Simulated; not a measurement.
## The F-AlN-H chair monolayer between two gates

How does the F-AlN-H chair monolayer take up charge from its gate?

Method: plane-wave DFT, PBE-D3(BJ), built-in PAW.

**1. Starting point**

The cell holds 4 atoms: 1 H, 1 N, 1 Al and 1 F. Cell: a = 3.168 Å, b = 3.168 Å, c = 37.840 Å, α = 90.0°, β = 90.0°, γ = 120.0°. Vacuum lies along c.

As a file:

```cif
data_structure
_symmetry_space_group_name_H-M 'P 1'
_symmetry_Int_Tables_number 1
_cell_length_a 3.1680
_cell_length_b 3.1680
_cell_length_c 37.8400
_cell_angle_alpha 90.000
_cell_angle_beta 90.000
_cell_angle_gamma 120.000
_cell_volume 328.89
loop_
_atom_site_label
_atom_site_type_symbol
_atom_site_fract_x
_atom_site_fract_y
_atom_site_fract_z
_atom_site_occupancy
H1 H 0.66667 0.33333 0.45455 1
N2 N 0.66667 0.33333 0.48150 1
Al3 Al 0.33333 0.66667 0.49841 1
F4 F 0.33333 0.66667 0.54545 1
```

**2. Relaxation**

The starting cell is a guess, so the in-plane lattice and the atoms are relaxed first, with the slab cut off from its images along the normal.

Contents of input.yaml:

```yaml
crystal:
  lattice:
    - [3.168, 0.0, 0.0]
    - [-1.584, 2.7435684792, 0.0]
    - [0.0, 0.0, 37.8400000001]
  atoms:
    - { symbol: H, position: [0.6666666667, 0.3333333333, 0.4545454545] }
    - { symbol: "N", position: [0.6666666667, 0.3333333333, 0.4815010571] }
    - { symbol: Al, position: [0.3333333333, 0.6666666667, 0.4984143763] }
    - { symbol: F, position: [0.3333333333, 0.6666666667, 0.5454545455] }
  periodic: [true, true, false]
kpoints:
  mp_grid: { grid: [12, 12, 1] }
hamiltonian:
  xc: pbe
  dispersion: d3bj
scf:
  occupations: { method: fermi_dirac, width: 0.05 }
  convergence: { dr2_threshold: 1.0e-09 }
relax:
  f_tol: 0.004
  max_steps: 90
  cell: {}
output:
  write_potential: true
  write_density: true
  volumetric_format: npy
```

Launch:

```sh
$ dft run input.yaml --threads 4 --pin off --max-ram 6144MiB --backend cpu --events-out ev --progress --plain --runs-dir out
```

Numbers of over 12 decimals in the logs are rounded to 6 here.

What it wrote:

```text
Warning: relax.cell: scf.convergence.dr2_threshold = 1e-9 eV is looser than the 2.21442743652e-10 eV advised for a relaxation that steers and ends on the stress (1e-10 eV for each atom of the cell: 4, times the square of relax.cell.stress_2d_tol = 0.05 N/m over 13.4 Å (the atoms' height at the walk's start and 5 Å past either face), 3.720e-2 GPa, over a crystal's default 0.05). What an SCF threshold leaves in a stress goes as its square root, and in the free energy as the threshold itself, and one threshold admits the most on a small cell: [figures from the program's tests cut] Set scf.convergence.dr2_threshold to 2.21442743652e-10 eV or tighter. [rest of the remark cut]
Engine: dft, aarch64-unknown-linux-gnu
Pseudopotentials: kind: paw
Pseudopotential: H, paw, valence charge 1, recommended cutoff 420 eV (normal), H.paw
Pseudopotential: N, paw, valence charge 5, recommended cutoff 420 eV (normal), N.paw
Pseudopotential: Al, paw, valence charge 3, recommended cutoff 420 eV (normal), Al.paw
Pseudopotential: F, paw, valence charge 7, recommended cutoff 420 eV (normal), F.paw
Functional definition: PBE
  parameter kappa = 0.804
  parameter beta = 0.066725
  exchange = pbe_x(kappa = kappa, mu = beta*pi^2/3)
  correlation = pbe_c(beta = beta)
Crystal: 4 atoms, lattice volume = 328.891 Å³
Basis set: ecut = 420 eV, 6367 PW (Γ), exchange–correlation on 48×48×512 points (8 copies of the dense FFT grid, shifted against one another)
Bands: 12, of which v1, the nominal top of the filled ones, is band 8 counted from 1 (7 counted from 0)
Symmetry: 6 space group operations
Space group: P3m1 (ITA 156), of the structure as read, at distance tolerance 6.9e-5 Å
k-points: 19 of 144 (time reversal used)
Non-local potential: H, projectors of the file, l = 0: 2, l = 1: 1
Non-local potential: N, projectors of the file, l = 0: 2, l = 1: 2, l = 2: 1
Non-local potential: Al, projectors of the file, l = 0: 2, l = 1: 2, l = 2: 1
Non-local potential: F, projectors of the file, l = 0: 2, l = 1: 2, l = 2: 1
PAW form: soft (Blöchl's): semilocal exchange-correlation on the pseudo side does not see the compensation charge
PAW one-centre angular grid: H, 110 points (default); XC on 64 Gauss nodes
PAW one-centre angular grid: N, 110 points (default); XC on 64 Gauss nodes
PAW one-centre angular grid: Al, 110 points (default); XC on 64 Gauss nodes
PAW one-centre angular grid: F, 110 points (default); XC on 64 Gauss nodes
Initial density: superposition of atomic densities (neutral atoms: chi_scale 0, normalization atom), corrected by the library's trained network
Initial wavefunctions: pseudopotential atomic-orbital guess
Functional: x = pbe(κ = 0.804, μ = 0.219515), c = pbe(β = 0.066725)
SCF iter   1: F=—  HF=-1749.228658 eV  |F-HF|=—  |Δ(HF+E_count)|=         —  Δρ=1.42e-3  dr2=1.88e-2  ethr=1.77e-3  ⟨swp⟩=11.0  Hψ=2255  notcnv=0
preconditioner: auto → Resta (q_TF=auto, 1.648 Å⁻¹)  ε∞=1.6  [insulator: Δε(μ)=2.082 eV  Ē_g=10.278 eV  σ=0.050 eV  W_gap=1.00  n_scr=18 (ndim 8)  ℏωp=7.7 eV  f_vac=0.826  D(μ)=0.00/eV (n_scr^D=0)  ε∞_Penn≈1.6  vacuum switching on, ρ_ref=7.7e-3 e/Å³]
SCF iter   2: F=—  HF=-1749.229404 eV  |F-HF|=—  |Δ(HF+E_count)|=   7.46e-4  Δρ=1.52e-3  dr2=6.44e-3  ethr=1.18e-4  ⟨swp⟩=3.6  Hψ=657  notcnv=0
SCF iter   3: F=—  HF=-1749.229135 eV  |F-HF|=—  |Δ(HF+E_count)|=   2.69e-4  Δρ=5.70e-4  dr2=1.46e-3  ethr=4.02e-5  ⟨swp⟩=2.7  Hψ=441  notcnv=0
SCF iter   4: F=—  HF=-1749.229375 eV  |F-HF|=—  |Δ(HF+E_count)|=   2.40e-4  Δρ=1.75e-4  dr2=2.89e-4  ethr=9.12e-6  ⟨swp⟩=2.7  Hψ=385  notcnv=0
SCF iter   5: F=—  HF=-1749.229527 eV  |F-HF|=—  |Δ(HF+E_count)|=   1.52e-4  Δρ=4.89e-5  dr2=1.45e-5  ethr=1.80e-6  ⟨swp⟩=2.7  Hψ=444  notcnv=0
SCF iter   6: F=—  HF=-1749.229640 eV  |F-HF|=—  |Δ(HF+E_count)|=   1.13e-4  Δρ=1.27e-5  dr2=6.21e-7  ethr=9.05e-8  ⟨swp⟩=3.5  Hψ=555  notcnv=0
SCF iter   7: F=—  HF=-1749.229646 eV  |F-HF|=—  |Δ(HF+E_count)|=   6.04e-6  Δρ=6.00e-6  dr2=9.83e-8  ethr=3.88e-9  ⟨swp⟩=3.0  Hψ=413  notcnv=0
SCF iter   8: F=—  HF=-1749.229646 eV  |F-HF|=—  |Δ(HF+E_count)|=   2.00e-8  Δρ=1.64e-6  dr2=6.59e-9  ethr=6.14e-10  ⟨swp⟩=2.6  Hψ=367  notcnv=0
SCF iter   9: F=-1749.229646 eV  HF=-1749.229646 eV  |F-HF|=4.13e-10  |Δ(HF+E_count)|=   2.87e-8  Δρ=3.35e-7  dr2=2.28e-10  ethr=6.25e-12  ⟨swp⟩=10.9  Hψ=1679  notcnv=0
SCF 1 converged in 9 iterations: F = -1749.229646 eV  dr2 = 2.28e-10
  greatest PAW one-centre occupation: 0.932 electrons in one spin orbital (limit 2), on the F atom at site 3 (counted from 0), in its partial waves of l = 0
relax step   1: F+E_penalty+E_count = -1749.22964625 eV  Δ(F+E_penalty+E_count) = +0.000e0 eV  max|allowed force component| = 3.590e0 eV/Å  Δτ_max = 0.0000 Å  P = -0.322 N/m  Ω = 328.891 Å³  fix = [c, alpha, beta]  reactions: c -0.000 N/m  (9 SCF iters, accepted)
Crystal: 4 atoms, lattice volume = 326.636 Å³
Basis set: ecut = 420 eV, 6283 PW (Γ), exchange–correlation on 48×48×512 points (8 copies of the dense FFT grid, shifted against one another)
Initial density: handed on by an earlier stage of this run
Initial wavefunctions: those handed on with the density
iter 1 solved again at ethr=1.61e-4 eV; its pass at ethr=3.10e-3 eV (dr2=2.57e-2 eV) is discarded
SCF iter   1: F=—  HF=-1749.441192 eV  |F-HF|=—  |Δ(HF+E_count)|=         —  Δρ=2.87e-3  dr2=2.69e-2  ethr=1.61e-4  ⟨swp⟩=2.0  Hψ=1963  notcnv=0
preconditioner: auto → Resta (q_TF=auto, 1.650 Å⁻¹)  ε∞=1.5  [insulator: Δε(μ)=2.144 eV  Ē_g=12.003 eV  σ=0.050 eV  W_gap=1.00  n_scr=18 (ndim 8)  ℏωp=8.2 eV  f_vac=0.837  D(μ)=0.00/eV (n_scr^D=0)  ε∞_Penn≈1.5  vacuum switching on, ρ_ref=1.0e-2 e/Å³]
SCF iter   2: F=—  HF=-1749.430995 eV  |F-HF|=—  |Δ(HF+E_count)|=   1.02e-2  Δρ=1.23e-3  dr2=2.46e-3  ethr=1.61e-4  ⟨swp⟩=2.6  Hψ=420  notcnv=0
SCF iter   3: F=—  HF=-1749.430686 eV  |F-HF|=—  |Δ(HF+E_count)|=   3.09e-4  Δρ=5.11e-4  dr2=6.23e-4  ethr=1.54e-5  ⟨swp⟩=2.6  Hψ=558  notcnv=0
SCF iter   4: F=—  HF=-1749.430595 eV  |F-HF|=—  |Δ(HF+E_count)|=   9.11e-5  Δρ=2.08e-4  dr2=9.51e-5  ethr=3.90e-6  ⟨swp⟩=2.4  Hψ=400  notcnv=0
SCF iter   5: F=—  HF=-1749.430830 eV  |F-HF|=—  |Δ(HF+E_count)|=   2.35e-4  Δρ=5.73e-5  dr2=6.18e-6  ethr=5.94e-7  ⟨swp⟩=3.1  Hψ=393  notcnv=0
SCF iter   6: F=—  HF=-1749.430836 eV  |F-HF|=—  |Δ(HF+E_count)|=   6.08e-6  Δρ=1.02e-5  dr2=2.18e-7  ethr=3.86e-8  ⟨swp⟩=2.6  Hψ=421  notcnv=0
SCF iter   7: F=—  HF=-1749.430836 eV  |F-HF|=—  |Δ(HF+E_count)|=   4.86e-7  Δρ=4.04e-6  dr2=5.28e-8  ethr=1.36e-9  ⟨swp⟩=2.8  Hψ=439  notcnv=0
[...]
SCF iter   9: F=-1749.489240 eV  HF=-1749.489240 eV  |F-HF|=3.05e-11  |Δ(HF+E_count)|=   1.49e-9  Δρ=3.16e-7  dr2=2.49e-10  ethr=6.25e-12  ⟨swp⟩=10.3  Hψ=1612  notcnv=0
SCF 3 converged in 9 iterations: F = -1749.489240 eV  dr2 = 2.49e-10
  greatest PAW one-centre occupation: 0.933 electrons in one spin orbital (limit 2), on the F atom at site 3 (counted from 0), in its partial waves of l = 0
relax step   3: F+E_penalty+E_count = -1749.48923979 eV  Δ(F+E_penalty+E_count) = -5.840e-2 eV  max|allowed force component| = 1.361e0 eV/Å  Δτ_max = 0.0858 Å  P = -0.099 N/m  Ω = 325.823 Å³  energy of the carried Pulay correction = +1.595e-3 eV  fix = [c, alpha, beta]  reactions: c -0.000 N/m  (9 SCF iters, accepted)
[...]
relax step   4: F+E_penalty+E_count = -1749.51418942 eV  Δ(F+E_penalty+E_count) = -2.495e-2 eV  max|allowed force component| = 7.138e-2 eV/Å  Δτ_max = 0.0300 Å  P = -0.001 N/m  Ω = 325.423 Å³  energy of the carried Pulay correction = +1.805e-3 eV  fix = [c, alpha, beta]  reactions: c -0.000 N/m  (8 SCF iters, accepted)
[...]
relax step   5: F+E_penalty+E_count = -1749.51411363 eV  Δ(F+E_penalty+E_count) = +7.579e-5 eV  max|allowed force component| = 1.202e-1 eV/Å  Δτ_max = 0.0019 Å  P = -0.049 N/m  Ω = 325.404 Å³  energy of the carried Pulay correction = +1.814e-3 eV  fix = [c, alpha, beta]  (7 SCF iters, rejected (line search))
[...]
relax step   6: F+E_penalty+E_count = -1749.51425291 eV  Δ(F+E_penalty+E_count) = -6.348e-5 eV  max|allowed force component| = 6.182e-3 eV/Å  Δτ_max = 0.0009 Å  P = -0.013 N/m  Ω = 325.408 Å³  energy of the carried Pulay correction = +1.812e-3 eV  fix = [c, alpha, beta]  reactions: c -0.000 N/m  (6 SCF iters, accepted)
[...]
relax step   7: F+E_penalty+E_count = -1749.51427650 eV  Δ(F+E_penalty+E_count) = -2.359e-5 eV  max|allowed force component| = 1.887e-4 eV/Å  Δτ_max = 0.0001 Å  P = -0.005 N/m  Ω = 325.366 Å³  energy of the carried Pulay correction = +1.834e-3 eV  fix = [c, alpha, beta]  reactions: c -0.000 N/m  (5 SCF iters, accepted)
[...]
relax step   8: F+E_penalty+E_count = -1749.51261551 eV  Δ(F+E_penalty+E_count) = +1.661e-3 eV  max|allowed force component| = 6.578e-4 eV/Å  Δτ_max = 0.0000 Å  P = -0.058 N/m  Ω = 325.366 Å³  fix = [c, alpha, beta]  reactions: c -0.000 N/m  stress off target by 5.79e-2 N/m on what of the cell is left free  SCF on the basis re-selected at this cell (its energy is not comparable with the rows above)  (6 SCF iters)
[...]
relax step   9: F+E_penalty+E_count = -1749.51276404 eV  Δ(F+E_penalty+E_count) = -1.485e-4 eV  max|allowed force component| = 3.035e-3 eV/Å  Δτ_max = 0.0002 Å  P = -0.008 N/m  Ω = 325.100 Å³  energy of the carried Pulay correction = +1.343e-4 eV  fix = [c, alpha, beta]  reactions: c -0.000 N/m  (6 SCF iters, accepted)
iter 1 solved again at ethr=1.85e-7 eV; its pass at ethr=3.10e-3 eV (dr2=2.96e-5 eV) is discarded
SCF iter   1: F=—  HF=-1749.512365 eV  |F-HF|=—  |Δ(HF+E_count)|=         —  Δρ=8.71e-6  dr2=1.04e-7  ethr=1.85e-7  ⟨swp⟩=5.6  Hψ=3176  notcnv=0
preconditioner: auto → Resta (q_TF=auto, 1.652 Å⁻¹)  ε∞=1.4  [insulator: Δε(μ)=3.053 eV  Ē_g=12.523 eV  σ=0.050 eV  W_gap=1.00  n_scr=18 (ndim 8)  ℏωp=8.2 eV  f_vac=0.839  D(μ)=0.00/eV (n_scr^D=0)  ε∞_Penn≈1.4  vacuum switching on, ρ_ref=1.1e-2 e/Å³]
SCF iter   2: F=—  HF=-1749.512660 eV  |F-HF|=—  |Δ(HF+E_count)|=   2.95e-4  Δρ=7.56e-6  dr2=1.34e-7  ethr=6.51e-10  ⟨swp⟩=4.3  Hψ=586  notcnv=0
SCF iter   3: F=—  HF=-1749.512660 eV  |F-HF|=—  |Δ(HF+E_count)|=   2.89e-8  Δρ=3.02e-6  dr2=1.51e-8  ethr=6.51e-10  ⟨swp⟩=2.0  Hψ=302  notcnv=0
SCF iter   4: F=—  HF=-1749.512660 eV  |F-HF|=—  |Δ(HF+E_count)|=  8.24e-10  Δρ=2.10e-6  dr2=7.00e-9  ethr=9.44e-11  ⟨swp⟩=2.3  Hψ=315  notcnv=0
SCF iter   5: F=-1749.512660 eV  HF=-1749.512660 eV  |F-HF|=7.87e-11  |Δ(HF+E_count)|=  2.19e-10  Δρ=5.52e-7  dr2=4.30e-10  ethr=6.25e-12  ⟨swp⟩=13.2  Hψ=2228  notcnv=0
SCF 10 converged in 5 iterations: F = -1749.512660 eV  dr2 = 4.30e-10
relax step  10: F+E_penalty+E_count = -1749.51266005 eV  Δ(F+E_penalty+E_count) = +1.040e-4 eV  max|allowed force component| = 2.997e-3 eV/Å  Δτ_max = 0.0000 Å  P = -0.010 N/m  Ω = 325.100 Å³  fix = [c, alpha, beta]  reactions: c -0.000 N/m  stress off target by 9.82e-3 N/m on what of the cell is left free  SCF on the basis re-selected at this cell (its energy is not comparable with the rows above)  (5 SCF iters)
basis re-selected at this cell: Δ(F+E_penalty+E_count) = +1.040e-4 eV, ΔP = -0.002 N/m vs the last step (what re-selecting the basis moved, of the pressure what is left beyond the Pulay correction that the steps carried, after the strain that the cell walked since its last selection, with what the two solves' SCF thresholds leave and, on support functions, any second-order correction that the steps lacked; it is no m [...]
WARN: The output density's exchange-correlation potential varies sharply where the density is thin. Do not read a vacuum level from v_tot or v_xc, or from such a field of the output density. On a cell that repeats whose density bears no net charge and no dipole along the vacuum's axis use v_es (v_loc + v_h of the components); under efield.dipole_correction with no amplitude use v_es + v_field, which holds any externa [...]
SCF converged after 5 iterations
Free energy (F): -1749.512660 eV
Harris-Foulkes:  -1749.512660 eV  (|F-HF|=7.87e-11)
Internal energy: -1749.512660 eV  (E = F + TS)
E sigma→0 (E₀):  -1749.512660 eV
Fermi energy:    -6.145048 eV
--- Per-component energies (eV) ---
  E_band       = -216.403823
  E_kinetic    = 378.386721
  E_local      = -22671.310019  (includes V_loc(G=0)·N_el)
  E_nonlocal   = 130.341565
  E_hartree    = 11128.201574
  E_xc         = -189.422990
  E_vxc        = -220.123837  (∫ρ·V_xc dr)
  E_paw        = -796.295249  (= ΣΔE_a)
  E_vpaw       = -90.102202  (= ΣTr[D̂ρ^β])
  E_aug_tail   = 0.000870  (compensation charges beyond the density's cutoff)
  E_ewald      = 10270.902457
  E_disp       = -0.317589  (pairwise vdW)
  E_smearing   = -0.000000  (= −TS)
  E_closure    = -0.000000  (closes the sum)
  Σ components = -1749.512660   (vs F -1749.512660, Δ=0.00e0)
--- Forces (eV/Å), atoms counted from 1 ---
  atom   1  H     -0.00000000     0.00000000     0.00127647
  atom   2  N      0.00000000     0.00000000    -0.00066677
  atom   3  Al     0.00000000    -0.00000000    -0.00293455
  atom   4  F      0.00000000     0.00000000     0.00257577
  max |Σ_I F_I| component: 2.51e-4 eV/Å
--- 2D stress c σ (N/m, compression-positive) ---
       -0.009824      -0.000000      -0.000000
       -0.000000      -0.009824      -0.000000
       -0.000000      -0.000000      -0.000000
  P = ½ c Tr σ = -0.0098 N/m
--- Band table (eV; the first three rows and the last of 19) ---
  k-point 0: bands = [... 4 lower, -8.2036, -8.2036, -7.7391, -7.7391, -4.6866 (-4.6866°), -3.5294, -3.0091, -2.2756]
  k-point 1: bands = [... 4 lower, -8.5115, -8.2752, -7.8570, -7.7454, -4.5110 (-4.5110°), -3.3844, -2.8510, -2.0896]
  k-point 2: bands = [... 4 lower, -9.0837, -8.4546, -8.1003, -7.7714, -4.0681 (-4.0681°), -2.9587, -2.4096, -1.6075]
  k-point 18: bands = [... 4 lower, -11.0895, -9.1739, -8.5520, -8.4764, 0.5615, 0.5814, 0.6370, 1.6612]
  ° read free of the cell's end (the report's vacuum.weakly_bound_levels)
--- Relaxed structure (8 steps of the walk, 7 accepted, 2 SCFs on fresh bases) ---
  F+E_penalty+E_count = -1749.51266005 eV   max|allowed force component| = 2.997e-3 eV/Å   (the final SCF, on the basis selected at the relaxed cell)
  cell:  # Å, volume = 325.1000 Å³
    - [3.149688, 0.0, 0]
    - [-1.574844, 2.727710, 0]
    - [0, 0, 37.8400000001]
  atoms:
    - { symbol: H, position: [0.666667, 0.333333, 0.455096] }
    - { symbol: N, position: [0.666667, 0.333333, 0.482234] }
    - { symbol: Al, position: [0.333333, 0.666667, 0.499714] }
    - { symbol: F, position: [0.333333, 0.666667, 0.542871] }
```

Run time: 24 s. Hardware: 4 threads of Arm Neoverse V2, shared host; peak memory 0.64 GiB.

The steps of the relaxation:

```
step  energy less that of the first step (eV)  largest force component (eV/Å)  volume (Å³)
   1                                   0.0000                          3.5903       328.89
   2                                  -0.2012                          2.0500       326.64
   3                                  -0.2596                          1.3612       325.82
   4                                  -0.2845                          0.0714       325.42
   5                                  -0.2845                          0.1202       325.40
   6                                  -0.2846                          0.0062       325.41
   7                                  -0.2846                          0.0002       325.37
  8*                                  -0.2830                          0.0007       325.37
   9                                  -0.2831                          0.0030       325.10
 10*                                  -0.2830                          0.0030       325.10
```

Relaxation steps marked * repeat the geometry before them on a plane-wave basis chosen anew for their cell, so energy and pressure can jump there. Relaxation step 5 was tried and not accepted.

The run keeps the 6 symmetry operations that it works with, so distortions that break them were not tested.

```
cell as run  before  after  change
      a (Å)   3.168  3.150  -0.6 %
      b (Å)   3.168  3.150  -0.6 %
```

The atoms that moved most (Å, along periodic axes as changes of fractional coordinates times the final cell, across vacuum about the mean position):

```
atom     dx     dy      dz  length
  F4  0.000  0.000  -0.098   0.098
 Al3  0.000  0.000   0.049   0.049
  N2  0.000  0.000   0.028   0.028
  H1  0.000  0.000   0.021   0.021
```

The relaxed structure:

```
H N Al F
1.0
     3.14969    0.00000    0.00000
    -1.57484    2.72771    0.00000
     0.00000    0.00000   37.84000
H N Al F
1 1 1 1
Direct
  0.66667 0.33333 0.45510
  0.66667 0.33333 0.48223
  0.33333 0.66667 0.49971
  0.33333 0.66667 0.54287
```

Numbers from this step:

- gap on the k-mesh: 3.053 eV

The lattice constant a goes from 3.168 to 3.150 Å.

[end of part 1 of 4]

[Logs are printed without paths, hosts, clocks, repeated set-up lines and the standing remarks that a program may print on its own settings, such as how far it seeks lower states.]

[Hosts, paths, dates, database ids (printed as entryN), source tags and the programs' standing remarks are cut or masked in the printed files.]

[Maps of the electrostatic potential energy from the program leave out the sawtooth potential of an applied field or a dipole correction, so their vacuum need not be flat; planar profiles and work functions include it.]
